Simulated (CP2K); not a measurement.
# Near-edge X-ray absorption of hydrogen cyanide by TDDFT, part 3 of 3

Wanted: line positions and strengths at the C K and N K edges of hydrogen cyanide.

CP2K 2026.2; core excitations of hydrogen cyanide by linear-response TDDFT with core-valence separation.

So far. Step 8 (Another functional, N K edge): Against PBEh(45%) in aug-cc-pVTZ, the leading line moves by +4.62 eV, to 399.77 eV; the strength of N2's goes from 0.1166 to 0.1334. The next line of N2 over the strength cut lies 5.82 eV higher, against 4.37. Step 9 (Another functional, C K edge): Against PBEh(45%) in aug-cc-pVTZ, the leading line moves by -12.11 eV, to 269.71 eV; the strength of C1's goes from 0.1063 to 0.0449. The next line of C1 over the strength cut lies 0.66 eV higher, against 2.78.

## (10) GW2X on another functional, N K edge

Level of this step: core excitations by linear-response TDDFT with core-valence separation, all-electron GAPW, PBEh(60%), GW2X correction of the core level (CP2K).

Changed: functional from PBEh(45%) to PBEh(60%) and GW2X switched on. The orbitals of the earlier run with this functional and basis are copied in, so most of the SCF is skipped.

run.inp reads:

```
&GLOBAL
  PROJECT mol
  RUN_TYPE ENERGY
  PRINT_LEVEL LOW
&END GLOBAL
&FORCE_EVAL
  &DFT
    BASIS_SET_FILE_NAME EMSL_BASIS_SETS
    POTENTIAL_FILE_NAME POTENTIAL
    AUTO_BASIS RI_XAS MEDIUM
    CHARGE 0
    &MGRID
      CUTOFF 300
      REL_CUTOFF 50
      NGRIDS 5
    &END MGRID
    &QS
      METHOD GAPW
    &END QS
    &POISSON
      PERIODIC NONE
      PSOLVER WAVELET
    &END POISSON
    &SCF
      SCF_GUESS RESTART
      EPS_SCF 1.0E-07
      MAX_SCF 60
    &END SCF
    &XC
      &XC_FUNCTIONAL
        &HYB_GGA_XC_PBEH
          _BETA 0.60
        &END HYB_GGA_XC_PBEH
      &END XC_FUNCTIONAL
      &HF
        FRACTION 0.6
        &MEMORY
          MAX_MEMORY 3000
        &END MEMORY
      &END HF
    &END XC
    &XAS_TDP
      &DONOR_STATES
        DEFINE_EXCITED BY_INDEX
        ATOM_LIST 2
        STATE_TYPES 1s
        N_SEARCH 2
        LOCALIZE
      &END DONOR_STATES
      TAMM_DANCOFF T
      N_EXCITED 30
      GRID N 150 200
      &KERNEL
        RI_REGION 3
        &XC_FUNCTIONAL
          &HYB_GGA_XC_PBEH
            _BETA 0.60
          &END HYB_GGA_XC_PBEH
        &END XC_FUNCTIONAL
        &EXACT_EXCHANGE
          FRACTION 0.6
        &END EXACT_EXCHANGE
      &END KERNEL
      &GW2X
      &END GW2X
    &END XAS_TDP
    &LOCALIZE
    &END LOCALIZE
  &END DFT
  &SUBSYS
    &CELL
      ABC 11 11 11
      PERIODIC NONE
    &END CELL
    &TOPOLOGY
      &CENTER_COORDINATES
      &END CENTER_COORDINATES
    &END TOPOLOGY
    &COORD
      C    -0.028384    0.000191    0.000000
      N     1.131371    0.006625   -0.000000
      H    -1.102987   -0.006816    0.000000
    &END COORD
    &KIND C
      BASIS_SET aug-cc-pVTZ
      POTENTIAL ALL
    &END KIND
    &KIND N
      BASIS_SET aug-cc-pVTZ
      POTENTIAL ALL
    &END KIND
    &KIND H
      BASIS_SET aug-cc-pVTZ
      POTENTIAL ALL
    &END KIND
  &END SUBSYS
&END FORCE_EVAL
```

On the command line:

```
$ OMP_NUM_THREADS=2 cp2k.psmp -i run.inp -o run.out
```

Numbers of over 12 decimals in the logs are rounded to 6 here.

The log of the run:

```text
 [... SCF ...]
 Total energy:                                               -93.343879
 [...]
  # Start of calculations for donor state of type 1s for atom   2 of kind N
    The following localized MO(s) have been associated with the donor state(s)
    based on the overlap with the components of a minimal STO basis:
                                             Spin   MO index     overlap(sum)
                                                1          1          1.00452
[...]
4                        0.006994
      Final GW2X shift for this donor MO (eV):  -2.259836
    Calculations done:
    First singlet XAS excitation energy (eV):                397.514961
    Ionization potentials for XPS (GW2X):                    405.329204
  !===========================================================================!
  !     End of TDDFPT driven X-rays absorption spectroscopy calculations      !
  !===========================================================================!
 ENERGY| Total FORCE_EVAL ( QS ) energy [hartree]            -92.905294
```

Elapsed: 14 s, on 2 threads of Arm Neoverse V1, shared host; peak memory 1.3 GiB; 21 s of CPU time.

The closing ENERGY line (-92.905 Ha) differs from the SCF total energy (-93.344 Ha); it is printed after the GW2X step and isn't used here.

Against PBEh(45%) in aug-cc-pVTZ, the leading line moves by +2.36 eV, to 397.51 eV. The next line of N2 over the strength cut lies 5.82 eV higher, against 4.37.

| atom | GW2X shift (eV) | core ionisation energy (eV) | leading line (eV) | term value (eV) |
| --- | --- | --- | --- | --- |
| N2 | -2.26 | 405.33 | 397.51 | 7.82 |

## (11) Another basis, C K edge

Changed: basis from aug-cc-pVTZ to 6-31G*.

run.inp reads:

```
&GLOBAL
  PROJECT mol
  RUN_TYPE ENERGY
  PRINT_LEVEL LOW
&END GLOBAL
&FORCE_EVAL
  &DFT
    BASIS_SET_FILE_NAME EMSL_BASIS_SETS
    POTENTIAL_FILE_NAME POTENTIAL
    AUTO_BASIS RI_XAS MEDIUM
    CHARGE 0
    &MGRID
      CUTOFF 300
      REL_CUTOFF 50
      NGRIDS 5
    &END MGRID
    &QS
      METHOD GAPW
    &END QS
    &POISSON
      PERIODIC NONE
      PSOLVER WAVELET
    &END POISSON
    &SCF
      SCF_GUESS ATOMIC
      EPS_SCF 1.0E-07
      MAX_SCF 60
    &END SCF
    &XC
      &XC_FUNCTIONAL
        &HYB_GGA_XC_PBEH
          _BETA 0.45
        &END HYB_GGA_XC_PBEH
      &END XC_FUNCTIONAL
      &HF
        FRACTION 0.45
        &MEMORY
          MAX_MEMORY 3000
        &END MEMORY
      &END HF
    &END XC
    &XAS_TDP
      &DONOR_STATES
        DEFINE_EXCITED BY_INDEX
        ATOM_LIST 1
        STATE_TYPES 1s
        N_SEARCH 2
        LOCALIZE
      &END DONOR_STATES
      TAMM_DANCOFF T
      N_EXCITED 30
      GRID C 150 200
      &KERNEL
        RI_REGION 3
        &XC_FUNCTIONAL
          &HYB_GGA_XC_PBEH
            _BETA 0.45
          &END HYB_GGA_XC_PBEH
        &END XC_FUNCTIONAL
        &EXACT_EXCHANGE
          FRACTION 0.45
        &END EXACT_EXCHANGE
      &END KERNEL
    &END XAS_TDP
    &LOCALIZE
    &END LOCALIZE
  &END DFT
  &SUBSYS
    &CELL
      ABC 11 11 11
      PERIODIC NONE
    &END CELL
    &TOPOLOGY
      &CENTER_COORDINATES
      &END CENTER_COORDINATES
    &END TOPOLOGY
    &COORD
      C    -0.028384    0.000191    0.000000
      N     1.131371    0.006625   -0.000000
      H    -1.102987   -0.006816    0.000000
    &END COORD
    &KIND C
      BASIS_SET 6-31G*
      POTENTIAL ALL
    &END KIND
    &KIND N
      BASIS_SET 6-31G*
      POTENTIAL ALL
    &END KIND
    &KIND H
      BASIS_SET 6-31G*
      POTENTIAL ALL
    &END KIND
  &END SUBSYS
&END FORCE_EVAL
```

The log of the run:

```text
 [... SCF ...]
 Total energy:                                               -93.306407
 [...]
  # Start of calculations for donor state of type 1s for atom   1 of kind C
    The following localized MO(s) have been associated with the donor state(s)
    based on the overlap with the components of a minimal STO basis:
                                             Spin   MO index     overlap(sum)
                                                1          2          1.00027
    The next best overlap for spin 1 is 0.00000 for MO with index    1
    Mulliken population analysis retricted to the associated MO(s) yields:
                                                  Spin  MO index     charge
                                                     1         2      1.001
    Calculations done:
    First singlet XAS excitation energy (eV):                282.380776
  !===========================================================================!
  !     End of TDDFPT driven X-rays absorption spectroscopy calculations      !
  !===========================================================================!
 ENERGY| Total FORCE_EVAL ( QS ) energy [hartree]            -93.306407
```

It took 14 s on 2 threads; peak memory 0.98 GiB.

Against PBEh(45%) in aug-cc-pVTZ, the leading line moves by +0.56 eV, to 282.38 eV. The next line of C1 over the strength cut lies 3.20 eV higher, against 2.78.

| atom | energy (eV) | states | strength, one atom |
| --- | --- | --- | --- |
| C1 (bonded to N and H) | 282.38 | 2 | 0.1078 |
|  | 285.58 | 1 | 0.0162 |
|  | 291.52 | 1 | 0.0072 |
|  | 296.07 | 2 | 0.1771 |

## (12) The C K edge level by level

| level | exact exchange (%) | C1 (eV) |
| --- | --- | --- |
| PBE | 0 | 269.71 |
| PBE0 | 25 | 276.56 |
| PBEh(45%) | 45 | 281.82 |
| PBEh(45%) + GW2X | 45 | 287.55 |

Leading lines.

## (13) The N K edge level by level

| level | exact exchange (%) | N2 (eV) |
| --- | --- | --- |
| PBEh(45%) | 45 | 395.15 |
| PBEh(60%) | 60 | 399.77 |
| PBEh(45%) + GW2X | 45 | 399.20 |
| PBEh(60%) + GW2X | 60 | 397.51 |

Leading lines.

## (14) Outcome

```
C 1s ionisation energy, PBEh(45%) + GW2X  : C1 293.07 eV
N 1s ionisation energy, PBEh(45%) + GW2X  : N2 405.07 eV
C K edge, leading lines, PBEh(45%) + GW2X : C1 287.55 eV
N K edge, leading lines, PBEh(45%) + GW2X : N2 399.20 eV
```

In words: At the C K edge the leading line of C1 moves from 269.7 eV (PBE) to 281.8 eV (PBEh(45%)); with GW2X it lies at 287.6 eV (PBEh(45%)). With GW2X the ionisation energy of N2 follows the functional less (405.07 and 405.33 eV) than the term value does (5.87 and 7.82 eV). At the N K edge the leading line of N2 moves from 395.1 eV (PBEh(45%)) to 399.8 eV (PBEh(60%)); with GW2X it lies at 399.2 eV (PBEh(45%)) and 397.5 eV (PBEh(60%)). Lines are vertical, at one geometry, with no vibrational structure. GW2X ionisation energies and lines can be off by 1 to 2 eV either way, and a good line position may hide errors that cancel. These values hold no scalar relativity, about 0.1 eV for C 1s. Rydberg lines, and the discretised continuum above threshold, depend on the basis and the box.

[Banner, clock and machine lines of the logs are left out without a mark of their own.]

[Logs are printed without paths, hosts, clocks, repeated set-up lines and the standing remarks that a program may print on its own settings, such as how far it seeks lower states.]

[Hosts, paths, dates, database ids (printed as entryN), source tags and the programs' standing remarks are cut or masked in the printed files.]
